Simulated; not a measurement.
**Cr(100) / 2 × (2 Ir(100), 2 Cr(100)) / Cr(100): do interface resistances add?**

Do coherent reflections add up in Cr(100) / 2 × (2 Ir(100), 2 Cr(100)) / Cr(100)?

Program: an electronic-structure code. Level of theory: plane-wave DFT, PBE, PAW files; ballistic transport by layer matching (Landauer), zero bias. Results are calculated unless marked as measured.

## (1) The starting structure

The cell holds 18 atoms: 14 Cr and 4 Ir. Its edges and angles: a = 2.884 Å, b = 2.884 Å, c = 26.992 Å, α = 90.0°, β = 90.0°, γ = 90.0°. It derives from Cr and Ir. Regions: lead, 12 atoms (12 Cr); films, 6 atoms (4 Ir and 2 Cr). The structure is stacked along c, and the current runs across the ab planes.

## (2) With 2 films

The film is laid into the lead at the lead's in-plane lattice, and the cell closes on the lead's own image. The mesh across the current, 26×26, is finer than the density's, because channels open and close sharply across the zone. Energies from -1 to 1 eV in steps of 0.036 eV cover the slope of the Fermi function at 300 K, so the program can form a conductance.

File input.yaml:

```yaml
crystal:
  lattice:
    - [2.8839, 0.0, 0.0]
    - [0.0, 2.8839, 0.0]
    - [0.0, 0.0, 26.9923244134]
  atoms:
    - { symbol: Cr, position: [0.0, 0.0, 0.026710371] }
    - { symbol: Cr, position: [0.5, 0.5, 0.0801311131] }
    - { symbol: Cr, position: [0.0, 0.0, 0.1335518551] }
    - { symbol: Cr, position: [0.5, 0.5, 0.1869725972] }
    - { symbol: Cr, position: [0.0, 0.0, 0.2403933393] }
    - { symbol: Cr, position: [0.5, 0.5, 0.2938140813] }
    - { symbol: Ir, position: [0.0, 0.0, 0.3520381537] }
    - { symbol: Ir, position: [0.5, 0.5, 0.4150655565] }
    - { symbol: Cr, position: [0.0, 0.0, 0.473289629] }
    - { symbol: Cr, position: [0.5, 0.5, 0.526710371] }
    - { symbol: Ir, position: [0.0, 0.0, 0.5849344435] }
    - { symbol: Ir, position: [0.5, 0.5, 0.6479618463] }
    - { symbol: Cr, position: [0.0, 0.0, 0.7061859187] }
    - { symbol: Cr, position: [0.5, 0.5, 0.7596066607] }
    - { symbol: Cr, position: [0.0, 0.0, 0.8130274028] }
    - { symbol: Cr, position: [0.5, 0.5, 0.8664481449] }
    - { symbol: Cr, position: [0.0, 0.0, 0.9198688869] }
    - { symbol: Cr, position: [0.5, 0.5, 0.973289629] }
kpoints:
  mp_grid: { grid: [13, 13, 1] }
hamiltonian:
  xc: pbe
scf:
  occupations: { method: fermi_dirac, width: 0.1 }
output:
  transmission: { leads: [[0, 1]], kmesh: [26, 26], e_range: [-1.0, 1.0], de: 0.036 }
  write_potential: true
  write_density: true
  volumetric_format: npy
  elf: true
```

Run with:

```bash
> dft run input.yaml --threads 4 --pin off --max-ram 8192MiB --backend cpu --events-out ev --progress --plain --runs-dir out
```

Numbers of over 12 decimals in the logs are rounded to 6 here.

Log:

```text
Engine: dft, x86_64-unknown-linux-gnu
Pseudopotentials: kind: paw
Pseudopotential: Cr, paw, valence charge 14, recommended cutoff 420 eV (normal), Cr.paw
Pseudopotential: Ir, paw, valence charge 17, recommended cutoff 420 eV (normal), Ir.paw
Functional definition: PBE
  parameter kappa = 0.804
  parameter beta = 0.066725
  exchange = pbe_x(kappa = kappa, mu = beta*pi^2/3)
  correlation = pbe_c(beta = beta)
Crystal: 18 atoms, lattice volume = 224.492 Å³
Basis set: ecut = 420 eV, 4375 PW (Γ)
Bands: 159, of which v1, the nominal top of the filled ones, is band 132 counted from 1 (131 counted from 0)
Symmetry: 16 space group operations
Space group: P4/nmm (ITA 129), of the structure as read, at distance tolerance 6.1e-5 Å
k-points: 28 of 169
Non-local potential: Cr, projectors of the file, l = 0: 3, l = 1: 2, l = 2: 3, l = 3: 1
Non-local potential: Ir, projectors of the file, l = 0: 3, l = 1: 2, l = 2: 2, l = 3: 1
PAW form: soft (Blöchl's): semilocal exchange-correlation on the pseudo side does not see the compensation charge
PAW one-centre angular grid: Cr, 590 points (default); XC on 64 Gauss nodes
PAW one-centre angular grid: Ir, 590 points (default); XC on 64 Gauss nodes
Initial density: superposition of atomic densities (neutral atoms: chi_scale 0, normalization atom), corrected by the library's trained network
Initial wavefunctions: pseudopotential atomic-orbital guess
Functional: x = pbe(κ = 0.804, μ = 0.219515), c = pbe(β = 0.066725)
SCF iter   1: F=—  HF=-95028.309113 eV  |F-HF|=—  |Δ(HF+E_count)|=         —  Δρ=1.60e-2  dr2=1.71e1  ethr=1.77e-3  ⟨swp⟩=4.3  Hψ=13527  notcnv=0
preconditioner: auto → Kerker (q_TF=auto, 2.803 Å⁻¹)  [metal: Δε(μ)=0.003 eV  Ē_g=3.843 eV  σ=0.100 eV  W_gap=0.01  n_scr=84 (ndim 8)  ℏωp=27.1 eV  f_vac=0.000  D(μ)=20.97/eV (n_scr^D=242)]
SCF iter   2: F=—  HF=-95028.275732 eV  |F-HF|=—  |Δ(HF+E_count)|=   3.34e-2  Δρ=6.71e-3  dr2=5.04e0  ethr=1.77e-3  ⟨swp⟩=1.0  Hψ=5125  notcnv=0
SCF iter   3: F=—  HF=-95028.260862 eV  |F-HF|=—  |Δ(HF+E_count)|=   1.49e-2  Δρ=1.16e-3  dr2=3.18e-1  ethr=1.77e-3  ⟨swp⟩=1.0  Hψ=4452  notcnv=0
SCF iter   4: F=—  HF=-95028.259189 eV  |F-HF|=—  |Δ(HF+E_count)|=   1.67e-3  Δρ=4.92e-4  dr2=3.48e-3  ethr=1.20e-4  ⟨swp⟩=1.0  Hψ=4452  notcnv=0
SCF iter   5: F=—  HF=-95028.259043 eV  |F-HF|=—  |Δ(HF+E_count)|=   1.47e-4  Δρ=1.81e-4  dr2=7.96e-4  ethr=1.32e-6  ⟨swp⟩=1.7  Hψ=4534  notcnv=0
SCF iter   6: F=—  HF=-95028.259019 eV  |F-HF|=—  |Δ(HF+E_count)|=   2.35e-5  Δρ=6.85e-5  dr2=1.34e-4  ethr=3.02e-7  ⟨swp⟩=1.0  Hψ=4452  notcnv=0
SCF iter   7: F=—  HF=-95028.259022 eV  |F-HF|=—  |Δ(HF+E_count)|=   3.10e-6  Δρ=2.83e-5  dr2=4.11e-6  ethr=5.07e-8  ⟨swp⟩=1.0  Hψ=4452  notcnv=0
SCF iter   8: F=—  HF=-95028.259019 eV  |F-HF|=—  |Δ(HF+E_count)|=   3.15e-6  Δρ=8.21e-6  dr2=1.88e-6  ethr=1.56e-9  ⟨swp⟩=1.9  Hψ=4958  notcnv=0
SCF iter   9: F=-95028.259019 eV  HF=-95028.259019 eV  |F-HF|=2.93e-8  |Δ(HF+E_count)|=   8.44e-9  Δρ=2.17e-6  dr2=3.04e-8  ethr=3.79e-11  ⟨swp⟩=1.8  Hψ=9579  notcnv=0
the search or the solves at the SCF's close seem to have found levels that the self-consistency loop had missed (the run counts 1). By its estimate they hold 2.24e-9 electrons. The energies and the density leave them out; if the run goes on with those levels, later outputs use occupations computed again with them
SCF 1 converged in 9 iterations: F = -95028.259019 eV  dr2 = 3.04e-8
  greatest PAW one-centre occupation: 1.000 electrons in one spin orbital (limit 2), on the Cr atom at site 16 (counted from 0), in its partial waves of l = 0
transmission: 432 of 4305 steps passed
transmission: 861 of 4305 steps passed
[...]
transmission: 4305 of 4305 steps passed
SCF converged after 9 iterations
Free energy (F): -95028.259019 eV
Harris-Foulkes:  -95028.259019 eV  (|F-HF|=2.93e-8)
Internal energy: -95027.557575 eV  (E = F + TS)
E sigma→0 (E₀):  -95027.908297 eV
Entropy (-TS):   -0.701444 eV (-38.969 meV/atom)
Fermi energy:    20.479132 eV
--- Per-component energies (eV) ---
  E_band       = -2509.600440
  E_kinetic    = 7289.881707
  E_local      = -21242.468272  (includes V_loc(G=0)·N_el)
  E_nonlocal   = 1387.023676
  E_hartree    = 9012.813986
  E_xc         = -3031.641146
  E_vxc        = -3700.649580  (∫ρ·V_xc dr)
  E_paw        = -53617.000529  (= ΣΔE_a)
  E_vpaw       = -4269.025295  (= ΣTr[D̂ρ^β])
  E_aug_tail   = 0.005698  (compensation charges beyond the density's cutoff)
  E_ewald      = -34826.172695
  E_smearing   = -0.701444  (= −TS)
  E_closure    = -0.000000  (closes the sum)
  Σ components = -95028.259019   (vs F -95028.259019, Δ=0.00e0)
--- Band table (eV; the first three rows and the last of 28) ---
  k-point 0: bands = [... 128 lower, 20.0826, 20.0826, 20.0870, 20.0870, 20.2172, 20.3837, 20.3917, 20.4045, ... 23 higher]
  k-point 1: bands = [... 128 lower, 20.0268, 20.2161, 20.2532, 20.2702, 20.3415, 20.3709, 20.3873, 20.4553, ... 23 higher]
  k-point 2: bands = [... 128 lower, 20.1337, 20.1934, 20.2155, 20.4428, 20.4910, 20.5289, 20.5508, 20.5732, ... 23 higher]
  k-point 27: bands = [... 128 lower, 20.7241, 20.9223, 20.9266, 21.1163, 21.1660, 21.3936, 21.4080, 21.4535, ... 23 higher]
--- Transmission ---
  basis      : 69 plane waves across, 41 finite elements along
  points     : 105, standing for a mesh of 26 x 26
  filling    : by the input's occupations and mesh, since the crystals that have channels conduct as metals do. If one of these is a semiconductor, that mesh has misplaced its level
  energies   : 56 from -1.000000 to 0.980000 eV about the Fermi level, 0.036000 eV apart; the leads are filled to 0.000000 eV, and channels, transmission and decay are at 0.008000 eV
  crystal 0  : Cr1, at the sites [0, 1], period 1.4419 Å, over 17.30 Å; its Hamiltonian steps by up to 3.2 meV
    offset         : up to 0.0000 Å between an atom of the period and one for which it stands
    filled         : 23.8 meV under the level at which it is neutral
    channels       : 1.322485e0 a spin
    conductance    : 1.2350e15 S/m² at 300 K; may be off by some 0.0 % by where its bands' edges are placed, 6.0 % from the k-mesh, 0.9 % from the distance to neutral
    slowest decay  : 0.0575 /Å at (0.4231, 0.3846)
  junction   : crystal 0 to crystal 0, 0.70 to 26.25 Å
    transmission   : 4.998441e-1 a spin
    conductance    : 4.3906e14 S/m² at 300 K (4.5194e14 on every other point, 4.4768e14 on every other energy)
    error estimate : 2.0 % from the energy spacing and 0.4 % from band edges of the leads and from resonances (wavevectors taken as independent; lower de), 7.0 % from the k-mesh, 600.9 % from the steps of its leads' Hamiltonians or their offsets (lay more layers), 3.1 % from the distance to neutral
    resistance     : 1.4681e-3 Ω µm² beyond half of each lead's own
```

Wall time 1.9 min (4 threads of AMD EPYC 9R45, shared host); peak memory 1.5 GiB.

This run has no spin polarisation, although Cr can carry a moment.

Numbers from this step:

```
free energy                                                                : -95028.2590 eV
energy at zero smearing                                                    : -95027.9083 eV
Fermi energy                                                               : 20.48 eV
cell area                                                                  : 8.317 Å²
step of the lead's potential                                               : 3.2 meV
ballistic conductance of the lead                                          : 1.24e15 S/m²
estimated errors of the lead's conductance                                 : 0, 6, 0.9 % (band edges, k-mesh, distance from neutral)
lead conductance per cell                                                  : 1.326 G₀
conductance of the junction                                                : 4.39e14 S/m²
junction conductance per cell                                              : 0.4713 G₀
estimated errors of the junction's conductance                             : 2, 0.4, 7, 600.9, 3.1 % (energy step, band edges, k-mesh, leads' steps, distance from neutral)
area resistance that the stack adds (contact term taken off, spin by spin) : 1.468 fΩ m²
```

Per spin. Table of transmission, zone mean by energy, zero at the Fermi level:

```csv
energy (eV),"transmission, zone mean"
-1.000,0.522
-0.964,0.512
-0.892,0.456
-0.856,0.410
-0.784,0.436
-0.748,0.433
-0.676,0.418
-0.640,0.383
-0.568,0.379
-0.532,0.355
-0.460,0.354
-0.424,0.336
-0.352,0.322
-0.316,0.317
-0.244,0.386
-0.208,0.387
-0.136,0.427
-0.100,0.423
-0.028,0.446
0.008,0.500
0.080,0.500
0.116,0.504
0.152,0.529
0.188,0.511
0.224,0.477
0.296,0.456
0.332,0.488
0.404,0.556
0.440,0.591
0.512,0.604
0.548,0.579
0.620,0.619
0.656,0.622
0.728,0.714
0.764,0.669
0.836,0.674
0.872,0.664
0.944,0.710
0.980,0.687
```

Per spin. Table of open channels, zone mean, lead by energy, zero at the Fermi level:

energy (eV), open channels, zone mean, lead and a bar from the least value:
```
   -1.000       2.23 #####################
   -0.892       1.89 ##############
   -0.820       1.57 ########
   -0.712       1.40 ####
   -0.640       1.35 ###
   -0.532       1.26 #
   -0.424       1.24 #
   -0.352       1.19 
   -0.244       1.26 #
   -0.136       1.25 #
   -0.064       1.28 ##
    0.008       1.32 ###
    0.044       1.35 ###
    0.116       1.36 ####
    0.224       1.57 ########
    0.332       1.85 #############
    0.404       2.07 ##################
    0.512       2.26 #####################
    0.620       2.49 ##########################
    0.692       2.57 ###########################
    0.800       2.69 ##############################
    0.872       2.70 ##############################
    0.980       2.54 ###########################
```

Transmission over k1 and k2. At 0.0080 eV from the Fermi level.

Ten even steps from '0' (0.00) to '9' (2.58):
```
53000000001444441000000003
00000000000144410000000000
00000000000200020000000000
00000000000001000000000000
00000000000023200000000000
00000000030244420300000000
00000000214345434120000000
00000002326626266232000000
00000031246646466421300000
01000004666557556664000001
24120023665679765663200214
54400244245778775424420044
54401345667985897665431044
54400244245778775424420044
24120023665679765663200214
01000004666557556664000001
00000031246646466421300000
00000002326626266232000000
00000000214345434120000000
00000000030244420300000000
00000000000023200000000000
00000000000001000000000000
00000000000200020000000000
00000000000144410000000000
53000000001444441000000003
75000000000255520000000005
```
Columns: k1 (b1) from -0.5 to 0.462; rows upwards: k2 (b2) from -0.5 to 0.462.

Open channels over k1 and k2. At 0.0080 eV from the Fermi level.

Ten even steps from '_' (0.00) to '@' (4.00):
```
++++++::____________##@@@@@@@@@@##____________::++++
++++::______________::##@@@@@@##::______________::++
__::________________::::++@@++::::________________::
______________________++++##++++____________________
____________________::::######::::__________________
__________________::::++++++++++::::________________
________________::::++++++++++++++::::______________
______________::::++++++++++++++++++::::____________
____________::::++++++++++++++++++++++::::__________
@@##::::__::::++++++++@@@@@@@@@@++++++++::::__::::##
@@@@##::++::++++++++@@@@@@@@@@@@@@++++++++::++::##@@
@@@@@@++++##++++++++@@@@@@@@@@@@@@++++++++##++++@@@@
@@@@@@@@####++++++++@@@@@@@@@@@@@@++++++++####@@@@@@
@@@@@@++++##++++++++@@@@@@@@@@@@@@++++++++##++++@@@@
@@@@##::++::++++++++@@@@@@@@@@@@@@++++++++::++::##@@
@@##::::__::::++++++++@@@@@@@@@@++++++++::::__::::##
____________::::++++++++++++++++++++++::::__________
______________::::++++++++++++++++++::::____________
________________::::++++++++++++++::::______________
__________________::::++++++++++::::________________
____________________::::######::::__________________
______________________++++##++++____________________
__::________________::::++@@++::::________________::
++++::______________::##@@@@@@##::______________::++
++++++::____________##@@@@@@@@@@##____________::++++
++++++______________@@@@@@@@@@@@@@______________++++
```
Columns: k1 (b1) from -0.5 to 0.462; rows upwards: k2 (b2) from -0.5 to 0.462.

ELF in the ca plane at fractional y = 0.000, with atoms of Cr and Ir within 0.2 Å of it. It is the smooth field of the valence electrons, not physical close to the nuclei.

Values, 5 rows by 16 columns, each cell a mean:
```
0.63 0.31 0.42 0.55 0.32 0.49 0.48 0.31 0.53 0.53 0.25 0.31 0.66 0.27 0.44 0.60
0.21 0.44 0.28 0.22 0.45 0.24 0.25 0.39 0.33 0.30 0.32 0.25 0.20 0.39 0.34 0.32
0.37 0.45 0.42 0.39 0.44 0.40 0.42 0.38 0.35 0.30 0.34 0.34 0.35 0.42 0.35 0.31
0.26 0.41 0.27 0.26 0.43 0.26 0.26 0.38 0.39 0.37 0.30 0.23 0.27 0.35 0.36 0.43
0.74 0.27 0.49 0.65 0.27 0.57 0.56 0.29 0.53 0.53 0.24 0.34 0.78 0.24 0.47 0.57
```
Columns run along c (16.0 Å, from fractional 0.03 to 0.62 of the cell), rows up along a (2.9 Å). Atoms in or near the plane, at fractional coordinates: Cr at (0.03, 0.00), Cr at (0.13, 0.00), Cr at (0.24, 0.00), Ir at (0.35, 0.00), Cr at (0.47, 0.00), Ir at (0.58, 0.00).

Electrostatic potential energy in the ca plane at fractional y = 0.000, with atoms of Cr and Ir within 0.2 Å of it. With pseudopotentials it is smooth inside the atoms' cores, unlike the true potential.

Values in eV, 5 rows by 16 columns, each cell a mean:
```
-15  18  -4 -12  19  -9  -8  19 -24 -24  20   2 -17  17  -6 -37
 12  21  16  13  21  14  14  21  10  10  20  17  11  21  16   5
 20  21  21  21  21  21  21  21  20  19  20  21  20  21  20  19
  2  20   9   4  21   6   7  21  -1  -1  20  13   1  20   9 -10
-18  17  -8 -15  18 -12 -12  19 -29 -30  20  -2 -19  16 -11 -43
```
Columns run along c (16.0 Å, from fractional 0.03 to 0.62 of the cell; values clipped at the 3rd and 97th percentile), rows up along a (2.9 Å). Atoms in or near the plane, at fractional coordinates: Cr at (0.03, 0.00), Cr at (0.13, 0.00), Cr at (0.24, 0.00), Ir at (0.35, 0.00), Cr at (0.47, 0.00), Ir at (0.58, 0.00).

Valence density in the ca plane at fractional y = 0.000, with atoms of Cr and Ir within 0.2 Å of it. It is the smooth field of the valence electrons, not physical close to the nuclei.

Values in e/Å³, 5 rows by 16 columns, each cell a mean:
```
 7  0  3  6  0  5  4  0  4  4  0  2  7  0  2  6
 0  0  0  0  0  0  0  0  1  1  0  0  1  0  1  1
 0  0  0  0  0  0  0  0  0  0  0  0  0  0  0  0
 1  0  1  1  0  1  1  0  1  2  0  1  1  0  1  2
10  0  5  9  0  7  7  0  5  5  0  3 11  0  3  7
```
Columns run along c (16.0 Å, from fractional 0.03 to 0.62 of the cell), rows up along a (2.9 Å). Atoms in or near the plane, at fractional coordinates: Cr at (0.03, 0.00), Cr at (0.13, 0.00), Cr at (0.24, 0.00), Ir at (0.35, 0.00), Cr at (0.47, 0.00), Ir at (0.58, 0.00).

The lead's potential steps by 3.2 meV from period to period, small in itself. The program estimates the junction's conductance to 7 % from the k-mesh, 3.1 % from the leads' distance from neutral and 601 % from their steps; more lead layers would test the latter.

By hand: 1/G − 1/G_lead = 1/0.4391 − 1/1.235 = 1.47 fΩ m² with G in 10¹⁵ S/m².

## (3) With 3 films, bilayers 3

The stack now holds 3 films; the k-mesh follows the cell, and the energies span -0.27 to 0.27 eV.

System of this step: Cr(100) / 3 × (2 Ir(100), 2 Cr(100)) / Cr(100). The cell holds 22 atoms: 16 Cr and 6 Ir. Its edges and angles: a = 2.884 Å, b = 2.884 Å, c = 33.279 Å, α = 90.0°, β = 90.0°, γ = 90.0°. It derives from Cr and Ir. Regions: lead, 12 atoms (12 Cr); films, 10 atoms (6 Ir and 4 Cr). The structure is stacked along c, and the current runs across the ab planes.

File input.yaml:

```yaml
crystal:
  lattice:
    - [2.8839, 0.0, 0.0]
    - [0.0, 2.8839, 0.0]
    - [0.0, 0.0, 33.27873662]
  atoms:
    - { symbol: Cr, position: [0.0, 0.0, 0.0216647347] }
    - { symbol: Cr, position: [0.5, 0.5, 0.0649942041] }
    - { symbol: Cr, position: [0.0, 0.0, 0.1083236735] }
    - { symbol: Cr, position: [0.5, 0.5, 0.1516531429] }
    - { symbol: Cr, position: [0.0, 0.0, 0.1949826123] }
    - { symbol: Cr, position: [0.5, 0.5, 0.2383120817] }
    - { symbol: Ir, position: [0.0, 0.0, 0.2855375239] }
    - { symbol: Ir, position: [0.5, 0.5, 0.3366589388] }
    - { symbol: Cr, position: [0.0, 0.0, 0.383884381] }
    - { symbol: Cr, position: [0.5, 0.5, 0.4272138504] }
    - { symbol: Ir, position: [0.0, 0.0, 0.4744392925] }
    - { symbol: Ir, position: [0.5, 0.5, 0.5255607075] }
    - { symbol: Cr, position: [0.0, 0.0, 0.5727861496] }
    - { symbol: Cr, position: [0.5, 0.5, 0.616115619] }
    - { symbol: Ir, position: [0.0, 0.0, 0.6633410612] }
    - { symbol: Ir, position: [0.5, 0.5, 0.7144624761] }
    - { symbol: Cr, position: [0.0, 0.0, 0.7616879183] }
    - { symbol: Cr, position: [0.5, 0.5, 0.8050173877] }
    - { symbol: Cr, position: [0.0, 0.0, 0.8483468571] }
    - { symbol: Cr, position: [0.5, 0.5, 0.8916763265] }
    - { symbol: Cr, position: [0.0, 0.0, 0.9350057959] }
    - { symbol: Cr, position: [0.5, 0.5, 0.9783352653] }
kpoints:
  mp_grid: { grid: [13, 13, 1] }
hamiltonian:
  xc: pbe
scf:
  occupations: { method: fermi_dirac, width: 0.1 }
output:
  transmission:
    leads: [[0, 1]]
    kmesh: [26, 26]
    e_range: [-0.27, 0.27]
    de: 0.036
  write_potential: true
  write_density: true
  volumetric_format: npy
```

Log:

```text
[...]
Crystal: 22 atoms, lattice volume = 276.775 Å³
Basis set: ecut = 420 eV, 5379 PW (Γ)
Bands: 196, of which v1, the nominal top of the filled ones, is band 163 counted from 1 (162 counted from 0)
Symmetry: 16 space group operations
[...]
k-points: 28 of 169
[...]
--- Transmission ---
  basis      : 69 plane waves across, 51 finite elements along
  points     : 105, standing for a mesh of 26 x 26
[...]
filled         : 23.6 meV under the level at which it is neutral
    channels       : 1.334320e0 a spin
[...]
slowest decay  : 0.0662 /Å at (0.4231, 0.3846)
  junction   : crystal 0 to crystal 0, 0.70 to 32.53 Å
    transmission   : 4.166305e-1 a spin
[...]
resistance     : 1.8294e-3 Ω µm² beyond half of each lead's own
[key lines of the parts left out:]
SCF converged after 9 iterations
Free energy (F): -125653.633857 eV
Fermi energy:    20.884980 eV
```

The job ended after 67 s (4 threads; peak memory 2.1 GiB).

Numbers from this step:

| Property | Result |
| --- | --- |
| free energy | -125653.6339 eV |
| energy at zero smearing | -125653.1662 eV |
| Fermi energy | 20.88 eV |
| step of the lead's potential | 3.4 meV |
| ballistic conductance of the lead | 1.23e15 S/m² |
| conductance of the junction | 3.79e14 S/m² |
| junction conductance per cell | 0.4067 G₀ |
| estimated errors of the junction's conductance | 3, 1.2, 7.9, 488.8, 3.2 % (energy step, band edges, k-mesh, leads' steps, distance from neutral) |
| area resistance that the stack adds (contact term taken off, spin by spin) | 1.829 fΩ m² |

Per spin. Transmission, zone mean against energy, zero at the Fermi level:

```csv
energy (eV),"transmission, zone mean"
-0.270,0.314
-0.234,0.322
-0.198,0.303
-0.162,0.313
-0.126,0.360
-0.090,0.348
-0.054,0.379
-0.018,0.413
0.018,0.417
0.054,0.442
0.090,0.468
0.126,0.474
0.162,0.475
0.198,0.409
0.234,0.361
0.270,0.356
```

The conductance of the junction is 3.8e14 S/m², 14 % under the 4.4e14 S/m² of the last finished run, no more than the error estimates, leads' steps apart, of 7 and 7.9 % together. The estimate from the leads' steps, 489 %, is larger still.

[end of part 1 of 2]

[Logs are printed without paths, hosts, clocks, repeated set-up lines and the standing remarks that a program may print on its own settings, such as how far it seeks lower states.]

[Hosts, paths, dates, database ids (printed as entryN), source tags and the programs' standing remarks are cut or masked in the printed files.]
